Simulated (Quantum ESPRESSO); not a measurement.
# Cobalt: the choice of smearing

Aim: see how far moments and order energies of Cobalt move with the smearing, and what each rung costs.

Program: Quantum ESPRESSO 7.5. Level of theory: LDA; plane waves with GBRV 1.5 LDA potentials, no spin-orbit coupling (settings of the first rung). Results are calculated unless marked as measured.

**1. The starting structure**

The structure is hexagonal, space group P6_3/mmc (No. 194). The conventional cell has a = 2.507 Å, b = 2.507 Å, c = 4.070 Å, α = 90.00°, β = 90.00°, γ = 120.00°. Nearest to Co lie 12 Co at 2.50 to 2.51 Å.

The cell comes from the Crystallography Open Database.

**2. Rung 1, start ferro ++**

pw.in reads:

```
&CONTROL
  calculation = 'scf'
  prefix = 'pwscf'
  outdir = './tmp'
  pseudo_dir = './pseudo'
  disk_io = 'nowf'
  tprnfor = .true.
  tstress = .true.
/
&SYSTEM
  ibrav = 0
  celldm(1) = 8
  nat = 2
  ntyp = 1
  ecutwfc = 40
  ecutrho = 280
  nbnd = 26
  occupations = 'smearing'
  smearing = 'fd'
  degauss = 0.02204959
  nspin = 2
  starting_magnetization(1) = 0.1176
/
&ELECTRONS
  conv_thr = 4d-09
  electron_maxstep = 150
  mixing_beta = 0.3
/
ATOMIC_SPECIES
Co     58.9332 co_lda_v1.2.uspp.F.UPF
CELL_PARAMETERS alat
   0.5922874106108    0.0000000000000    0.0000000000000
  -0.2961437053054    0.5129359439191    0.0000000000000
   0.0000000000000    0.0000000000000    0.9613745443268
ATOMIC_POSITIONS crystal
Co      0.3333333333    0.6666666667    0.2500000000
Co      0.6666666667    0.3333333333    0.7500000000
K_POINTS automatic
12 12 12 0 0 0
```

Launch:

```bash
$ OMP_NUM_THREADS=1 mpirun -n 2 pw.x -nk 2 -in pw.in > pw.out
```

Output:

```text
Program PWSCF v.7.5 starts

     Message from routine setup:
     using ibrav=0 with symmetry is DISCOURAGED, use correct ibrav instead

     K-points division:     npool     =       2
     Subspace diagonalization in iterative solution of the eigenvalue problem:

     bravais-lattice index     =            0
     lattice parameter (alat)  =       8.0000  a.u.
     unit-cell volume          =     149.5403 (a.u.)^3
     number of atoms/cell      =            2
     number of atomic types    =            1
     number of electrons       =        34.00
     number of Kohn-Sham states=           26
     kinetic-energy cutoff     =      40.0000  Ry
     charge density cutoff     =     280.0000  Ry
     scf convergence threshold =      4.0E-09
     mixing beta               =       0.3000
     number of iterations used =            8  plain     mixing
     Exchange-correlation= SLA  PZ   NOGX NOGC
                           (   1   1   0   0   0   0   0)

     celldm(1)=   8.000000  celldm(2)=   0.000000  celldm(3)=   0.000000
     celldm(4)=   0.000000  celldm(5)=   0.000000  celldm(6)=   0.000000

     crystal axes: (cart. coord. in units of alat)
               a(1) = (   0.592287   0.000000   0.000000 )
               a(2) = (  -0.296144   0.512936   0.000000 )
               a(3) = (   0.000000   0.000000   0.961375 )

     reciprocal axes: (cart. coord. in units 2 pi/alat)
               b(1) = (  1.688370  0.974781 -0.000000 )
               b(2) = (  0.000000  1.949561  0.000000 )
               b(3) = (  0.000000 -0.000000  1.040177 )

     PseudoPot. # 1 for Co read from file:
     co_lda_v1.2.uspp.F.UPF
     Pseudo is Ultrasoft + core correction, Zval = 17.0

     atomic species   valence    mass     pseudopotential
     Co               17.00    58.93320     Co( 1.00)

     Starting magnetic structure
     atomic species   magnetization
     Co              0.118

     24 Sym. Ops., with inversion, found (12 have fractional translation)

   Cartesian axes

     site n.     atom                  positions (alat units)
         1        Co     tau(   1) = (  -0.0000000   0.3419573   0.2403436  )
         2        Co     tau(   2) = (   0.2961437   0.1709786   0.7210309  )

     number of k points=   133  Fermi-Dirac smearing, width (Ry)=  0.0220

     Number of k-points >= 100: set verbosity='high' to print them.

     Dense  grid:    11825 G-vectors     FFT dimensions: (  25,  25,  48)

     Smooth grid:     5191 G-vectors     FFT dimensions: (  20,  20,  32)

     Check: negative core charge=   -0.000055
     Generating pointlists ...
     new r_m :   0.2433 (alat units)  1.9467 (a.u.) for type    1

     Initial potential from superposition of free atoms

     starting charge      32.0000, renormalised to      34.0000
     Starting wfcs are   26 randomized atomic wfcs

     Self-consistent Calculation

     iteration #  1     ecut=    40.00 Ry     beta= 0.30
     Davidson diagonalization with overlap
     ethr =  1.00E-02,  avg # of iterations =  4.6

     total energy              =    -593.40086293 Ry
     estimated scf accuracy    <      14.93353873 Ry

     total magnetization       =     1.97 Bohr mag/cell
     absolute magnetization    =     2.03 Bohr mag/cell

     iteration #  2     ecut=    40.00 Ry     beta= 0.30
     Davidson diagonalization with overlap
     ethr =  1.00E-02,  avg # of iterations =  2.4

     total energy              =    -596.56521858 Ry
     estimated scf accuracy    <       0.75393875 Ry

     total magnetization       =     2.96 Bohr mag/cell
     absolute magnetization    =     3.06 Bohr mag/cell

     [... further iterations left out ...]

     iteration # 11     ecut=    40.00 Ry     beta= 0.30
     Davidson diagonalization with overlap
     ethr =  1.68E-09,  avg # of iterations =  2.0

     total energy              =    -596.70029557 Ry
     estimated scf accuracy    <       0.00000002 Ry

     total magnetization       =     2.84 Bohr mag/cell
     absolute magnetization    =     3.02 Bohr mag/cell

     iteration # 12     ecut=    40.00 Ry     beta= 0.30
     Davidson diagonalization with overlap
     ethr =  6.91E-11,  avg # of iterations =  2.0

     Magnetic moment per site  (integrated on atomic sphere of radius R)
     atom   1 (R=0.243)  charge= 15.6211  magn=  1.4611
     atom   2 (R=0.243)  charge= 15.6211  magn=  1.4611

     End of self-consistent calculation

     Number of k-points >= 100: set verbosity='high' to print the bands.

     the Fermi energy is    17.6067 ev

!    total energy              =    -596.70029560 Ry
     estimated scf accuracy    <          1.0E-09 Ry
     smearing contrib. (-TS)   =      -0.06272180 Ry
     internal energy E=F+TS    =    -596.63757381 Ry

     The total energy is F=E-TS. E is the sum of the following terms:
     one-electron contribution =    -313.83879328 Ry
     hartree contribution      =     177.86315600 Ry
     xc contribution           =     -64.41057647 Ry
     ewald contribution        =    -396.25136006 Ry

     total magnetization       =     2.83 Bohr mag/cell
     absolute magnetization    =     3.02 Bohr mag/cell

     convergence has been achieved in  12 iterations

     Forces acting on atoms (cartesian axes, Ry/au):

     atom    1 type  1   force =     0.00000000   -0.00000000    0.00000000
     atom    2 type  1   force =     0.00000000    0.00000000    0.00000000

     Total force =     0.000000     Total SCF correction =     0.000000

     Computing stress (Cartesian axis) and pressure

          total   stress  (Ry/bohr**3)                   (kbar)     P=     -203.15
  -0.00137213  -0.00000000  -0.00000000         -201.85       -0.00       -0.00
  -0.00000000  -0.00137213   0.00000000           -0.00     -201.85        0.00
  -0.00000000   0.00000000  -0.00139879           -0.00        0.00     -205.77

=------------------------------------------------------------------------------=
   JOB DONE.
=------------------------------------------------------------------------------=
```

The job ended after 27 s (2 MPI ranks of Arm Neoverse V1, shared host; peak memory 0.2 GiB).

Spin moment in the atom's sphere by atom:

```
atom  spin moment in the atom's sphere (μB)
 Co1                                   1.46
 Co2                                   1.46
```

This step gave:

```
magnetization : 2.835 μB
final state   : ferromagnetic
```

**3. Rung 1, start antiferro +-**

Changes to pw.in since step 2:

```diff
@@ -13,6 +13,6 @@
   nat = 2
-  ntyp = 1
+  ntyp = 2
   ecutwfc = 40
   ecutrho = 280
-  nbnd = 26
+  nbnd = 24
   occupations = 'smearing'
@@ -22,2 +22,3 @@
   starting_magnetization(1) = 0.1176
+  starting_magnetization(2) = -0.1176
 /
@@ -29,3 +30,4 @@
 ATOMIC_SPECIES
-Co     58.9332 co_lda_v1.2.uspp.F.UPF
+Co1    58.9332 co_lda_v1.2.uspp.F.UPF
+Co2    58.9332 co_lda_v1.2.uspp.F.UPF
 CELL_PARAMETERS alat
@@ -35,4 +37,4 @@
 ATOMIC_POSITIONS crystal
-Co      0.3333333333    0.6666666667    0.2500000000
-Co      0.6666666667    0.3333333333    0.7500000000
+Co1     0.3333333333    0.6666666667    0.2500000000
+Co2     0.6666666667    0.3333333333    0.7500000000
 K_POINTS automatic
```

Output:

```text
     [... lines left out ...]
Program PWSCF v.7.5 starts
     [... lines left out ...]
     number of atoms/cell      =            2
     [... lines left out ...]
     number of electrons       =        34.00
     number of Kohn-Sham states=           24
     kinetic-energy cutoff     =      40.0000  Ry
     charge density cutoff     =     280.0000  Ry
     scf convergence threshold =      4.0E-09
     [... lines left out ...]
     12 Sym. Ops. (no inversion) found ( 6 have fractional translation)
     [... lines left out ...]
     number of k points=   133  Fermi-Dirac smearing, width (Ry)=  0.0220
     [... lines left out ...]
     iteration # 26     ecut=    40.00 Ry     beta= 0.30
     [... lines left out ...]
     Magnetic moment per site  (integrated on atomic sphere of radius R)
     atom   1 (R=0.243)  charge= 15.6242  magn= -0.0000
     atom   2 (R=0.243)  charge= 15.6242  magn=  0.0000
     [... lines left out ...]
     the Fermi energy is    17.4837 ev
!    total energy              =    -596.69123717 Ry
     estimated scf accuracy    <          3.0E-11 Ry
     smearing contrib. (-TS)   =      -0.09090084 Ry
     [... lines left out ...]
     total magnetization       =     0.00 Bohr mag/cell
     absolute magnetization    =     0.00 Bohr mag/cell
     convergence has been achieved in  26 iterations
     [... lines left out ...]
     Total force =     0.000000     Total SCF correction =     0.000000
     [... lines left out ...]
          total   stress  (Ry/bohr**3)                   (kbar)     P=     -268.11
     [... lines left out ...]
```

It took 57 s on 2 MPI ranks; peak memory 0.2 GiB.

The spin moment in the atom's sphere vanishes on all atoms.

Read from the output:

- magnetization: 0 μB
- final state: non-magnetic

**4. Rung 2, start ferro ++**

pw.in reads:

```
&CONTROL
  calculation = 'scf'
  prefix = 'pwscf'
  outdir = './tmp'
  pseudo_dir = './pseudo'
  disk_io = 'nowf'
  tprnfor = .true.
  tstress = .true.
/
&SYSTEM
  ibrav = 0
  celldm(1) = 8
  nat = 2
  ntyp = 1
  ecutwfc = 40
  ecutrho = 280
  nbnd = 26
  occupations = 'smearing'
  smearing = 'fd'
  degauss = 0.00734986
  nspin = 2
  starting_magnetization(1) = 0.1176
/
&ELECTRONS
  conv_thr = 4d-09
  electron_maxstep = 150
  mixing_beta = 0.3
/
ATOMIC_SPECIES
Co     58.9332 co_lda_v1.2.uspp.F.UPF
CELL_PARAMETERS alat
   0.5922874106108    0.0000000000000    0.0000000000000
  -0.2961437053054    0.5129359439191    0.0000000000000
   0.0000000000000    0.0000000000000    0.9613745443268
ATOMIC_POSITIONS crystal
Co      0.3333333333    0.6666666667    0.2500000000
Co      0.6666666667    0.3333333333    0.7500000000
K_POINTS automatic
12 12 12 0 0 0
```

Output:

```text
     [... lines left out ...]
Program PWSCF v.7.5 starts
     [... lines left out ...]
     number of atoms/cell      =            2
     [... lines left out ...]
     number of electrons       =        34.00
     number of Kohn-Sham states=           26
     kinetic-energy cutoff     =      40.0000  Ry
     charge density cutoff     =     280.0000  Ry
     scf convergence threshold =      4.0E-09
     [... lines left out ...]
     24 Sym. Ops., with inversion, found (12 have fractional translation)
     [... lines left out ...]
     number of k points=   133  Fermi-Dirac smearing, width (Ry)=  0.0073
     [... lines left out ...]
     iteration # 12     ecut=    40.00 Ry     beta= 0.30
     [... lines left out ...]
     Magnetic moment per site  (integrated on atomic sphere of radius R)
     atom   1 (R=0.243)  charge= 15.6190  magn=  1.7065
     atom   2 (R=0.243)  charge= 15.6190  magn=  1.7065
     [... lines left out ...]
     the Fermi energy is    17.5710 ev
!    total energy              =    -596.67629289 Ry
     estimated scf accuracy    <          4.4E-10 Ry
     smearing contrib. (-TS)   =      -0.00480847 Ry
     [... lines left out ...]
     total magnetization       =     3.30 Bohr mag/cell
     absolute magnetization    =     3.55 Bohr mag/cell
     convergence has been achieved in  12 iterations
     [... lines left out ...]
     Total force =     0.000000     Total SCF correction =     0.000000
     [... lines left out ...]
          total   stress  (Ry/bohr**3)                   (kbar)     P=     -209.80
     [... lines left out ...]
```

Wall time 26 s (2 MPI ranks); peak memory 0.2 GiB.

This step gave:

```
magnetization  : 3.298 μB
final state    : ferromagnetic
largest moment : 1.706 μB
```

**5. Rung 2, start antiferro +-**

Changes to pw.in since step 4:

```diff
@@ -13,6 +13,6 @@
   nat = 2
-  ntyp = 1
+  ntyp = 2
   ecutwfc = 40
   ecutrho = 280
-  nbnd = 26
+  nbnd = 24
   occupations = 'smearing'
@@ -22,2 +22,3 @@
   starting_magnetization(1) = 0.1176
+  starting_magnetization(2) = -0.1176
 /
@@ -29,3 +30,4 @@
 ATOMIC_SPECIES
-Co     58.9332 co_lda_v1.2.uspp.F.UPF
+Co1    58.9332 co_lda_v1.2.uspp.F.UPF
+Co2    58.9332 co_lda_v1.2.uspp.F.UPF
 CELL_PARAMETERS alat
@@ -35,4 +37,4 @@
 ATOMIC_POSITIONS crystal
-Co      0.3333333333    0.6666666667    0.2500000000
-Co      0.6666666667    0.3333333333    0.7500000000
+Co1     0.3333333333    0.6666666667    0.2500000000
+Co2     0.6666666667    0.3333333333    0.7500000000
 K_POINTS automatic
```

Output:

```text
     [... lines left out ...]
Program PWSCF v.7.5 starts
     [... lines left out ...]
     number of atoms/cell      =            2
     [... lines left out ...]
     number of electrons       =        34.00
     number of Kohn-Sham states=           24
     kinetic-energy cutoff     =      40.0000  Ry
     charge density cutoff     =     280.0000  Ry
     scf convergence threshold =      4.0E-09
     [... lines left out ...]
     12 Sym. Ops. (no inversion) found ( 6 have fractional translation)
     [... lines left out ...]
     number of k points=   133  Fermi-Dirac smearing, width (Ry)=  0.0073
     [... lines left out ...]
     iteration # 20     ecut=    40.00 Ry     beta= 0.30
     [... lines left out ...]
     Magnetic moment per site  (integrated on atomic sphere of radius R)
     atom   1 (R=0.243)  charge= 15.6216  magn=  0.8926
     atom   2 (R=0.243)  charge= 15.6216  magn= -0.8924
     [... lines left out ...]
     the Fermi energy is    17.5366 ev
!    total energy              =    -596.64621400 Ry
     estimated scf accuracy    <          1.6E-09 Ry
     smearing contrib. (-TS)   =      -0.01272559 Ry
     [... lines left out ...]
     total magnetization       =     0.00 Bohr mag/cell
     absolute magnetization    =     1.82 Bohr mag/cell
     convergence has been achieved in  20 iterations
     [... lines left out ...]
     Total force =     0.000000     Total SCF correction =     0.000000
     [... lines left out ...]
          total   stress  (Ry/bohr**3)                   (kbar)     P=     -275.67
     [... lines left out ...]
```

It took 41 s on 2 MPI ranks; peak memory 0.2 GiB; 81 s of CPU time.

Read from the output:

| Quantity | Value |
| --- | --- |
| magnetization | 0 μB |
| final state | antiferromagnetic |
| largest moment | 0.8926 μB |

**6. Rung 3, start ferro ++**

pw.in reads:

```
&CONTROL
  calculation = 'scf'
  prefix = 'pwscf'
  outdir = './tmp'
  pseudo_dir = './pseudo'
  disk_io = 'nowf'
  tprnfor = .true.
  tstress = .true.
/
&SYSTEM
  ibrav = 0
  celldm(1) = 8
  nat = 2
  ntyp = 1
  ecutwfc = 40
  ecutrho = 280
  nbnd = 26
  occupations = 'smearing'
  smearing = 'fd'
  degauss = 0.00183747
  nspin = 2
  starting_magnetization(1) = 0.1176
/
&ELECTRONS
  conv_thr = 4d-09
  electron_maxstep = 150
  mixing_beta = 0.3
/
ATOMIC_SPECIES
Co     58.9332 co_lda_v1.2.uspp.F.UPF
CELL_PARAMETERS alat
   0.5922874106108    0.0000000000000    0.0000000000000
  -0.2961437053054    0.5129359439191    0.0000000000000
   0.0000000000000    0.0000000000000    0.9613745443268
ATOMIC_POSITIONS crystal
Co      0.3333333333    0.6666666667    0.2500000000
Co      0.6666666667    0.3333333333    0.7500000000
K_POINTS automatic
12 12 12 0 0 0
```

Output:

```text
     [... lines left out ...]
Program PWSCF v.7.5 starts
     [... lines left out ...]
     number of atoms/cell      =            2
     [... lines left out ...]
     number of electrons       =        34.00
     number of Kohn-Sham states=           26
     kinetic-energy cutoff     =      40.0000  Ry
     charge density cutoff     =     280.0000  Ry
     scf convergence threshold =      4.0E-09
     [... lines left out ...]
     24 Sym. Ops., with inversion, found (12 have fractional translation)
     [... lines left out ...]
     number of k points=   133  Fermi-Dirac smearing, width (Ry)=  0.0018
     [... lines left out ...]
     iteration # 11     ecut=    40.00 Ry     beta= 0.30
     [... lines left out ...]
     Magnetic moment per site  (integrated on atomic sphere of radius R)
     atom   1 (R=0.243)  charge= 15.6186  magn=  1.7221
     atom   2 (R=0.243)  charge= 15.6186  magn=  1.7221
     [... lines left out ...]
     the Fermi energy is    17.5617 ev
!    total energy              =    -596.67407953 Ry
     estimated scf accuracy    <          2.4E-09 Ry
     smearing contrib. (-TS)   =      -0.00031413 Ry
     [... lines left out ...]
     total magnetization       =     3.33 Bohr mag/cell
     absolute magnetization    =     3.58 Bohr mag/cell
     convergence has been achieved in  11 iterations
     [... lines left out ...]
     Total force =     0.000000     Total SCF correction =     0.000000
     [... lines left out ...]
          total   stress  (Ry/bohr**3)                   (kbar)     P=     -207.97
     [... lines left out ...]
```

Run time: 26 s. Hardware: 2 MPI ranks; peak memory 0.2 GiB.

This step gave:

```
magnetization  : 3.326 μB
final state    : ferromagnetic
largest moment : 1.722 μB
```

**7. Rung 3, start antiferro +-**

Changes to pw.in since step 6:

```diff
@@ -13,6 +13,6 @@
   nat = 2
-  ntyp = 1
+  ntyp = 2
   ecutwfc = 40
   ecutrho = 280
-  nbnd = 26
+  nbnd = 24
   occupations = 'smearing'
@@ -22,2 +22,3 @@
   starting_magnetization(1) = 0.1176
+  starting_magnetization(2) = -0.1176
 /
@@ -29,3 +30,4 @@
 ATOMIC_SPECIES
-Co     58.9332 co_lda_v1.2.uspp.F.UPF
+Co1    58.9332 co_lda_v1.2.uspp.F.UPF
+Co2    58.9332 co_lda_v1.2.uspp.F.UPF
 CELL_PARAMETERS alat
@@ -35,4 +37,4 @@
 ATOMIC_POSITIONS crystal
-Co      0.3333333333    0.6666666667    0.2500000000
-Co      0.6666666667    0.3333333333    0.7500000000
+Co1     0.3333333333    0.6666666667    0.2500000000
+Co2     0.6666666667    0.3333333333    0.7500000000
 K_POINTS automatic
```

Output:

```text
     [... lines left out ...]
Program PWSCF v.7.5 starts
     [... lines left out ...]
     number of atoms/cell      =            2
     [... lines left out ...]
     number of electrons       =        34.00
     number of Kohn-Sham states=           24
     kinetic-energy cutoff     =      40.0000  Ry
     charge density cutoff     =     280.0000  Ry
     scf convergence threshold =      4.0E-09
     [... lines left out ...]
     12 Sym. Ops. (no inversion) found ( 6 have fractional translation)
     [... lines left out ...]
     number of k points=   133  Fermi-Dirac smearing, width (Ry)=  0.0018
     [... lines left out ...]
     iteration # 18     ecut=    40.00 Ry     beta= 0.30
     [... lines left out ...]
     Magnetic moment per site  (integrated on atomic sphere of radius R)
     atom   1 (R=0.243)  charge= 15.6205  magn=  1.0377
     atom   2 (R=0.243)  charge= 15.6206  magn= -1.0367
     [... lines left out ...]
     the Fermi energy is    17.5604 ev
!    total energy              =    -596.64030940 Ry
     estimated scf accuracy    <          3.7E-09 Ry
     smearing contrib. (-TS)   =      -0.00071242 Ry
     [... lines left out ...]
     total magnetization       =     0.00 Bohr mag/cell
     absolute magnetization    =     2.12 Bohr mag/cell
     convergence has been achieved in  18 iterations
     [... lines left out ...]
     Total force =     0.000000     Total SCF correction =     0.000000
     [... lines left out ...]
          total   stress  (Ry/bohr**3)                   (kbar)     P=     -271.56
     [... lines left out ...]
```

It took 36 s on 2 MPI ranks; peak memory 0.2 GiB; 72 s of CPU time.

This step gave:

```
magnetization  : 0 μB
final state    : antiferromagnetic
largest moment : 1.038 μB
```

(Continued in part 2 of 2.)

[Logs and program files are shortened in this print: banners, set-up blocks, solver, clock and traceback lines can be left out without a mark of their own.]

[Logs are printed without paths, hosts, clocks, repeated set-up lines and the standing remarks that a program may print on its own settings, such as how far it seeks lower states.]

[Hosts, paths, dates, database ids (printed as entryN), source tags and the programs' standing remarks are cut or masked in the printed files.]

[Where a cell is said to come from a database of computed structures, the database is the Materials Project.]
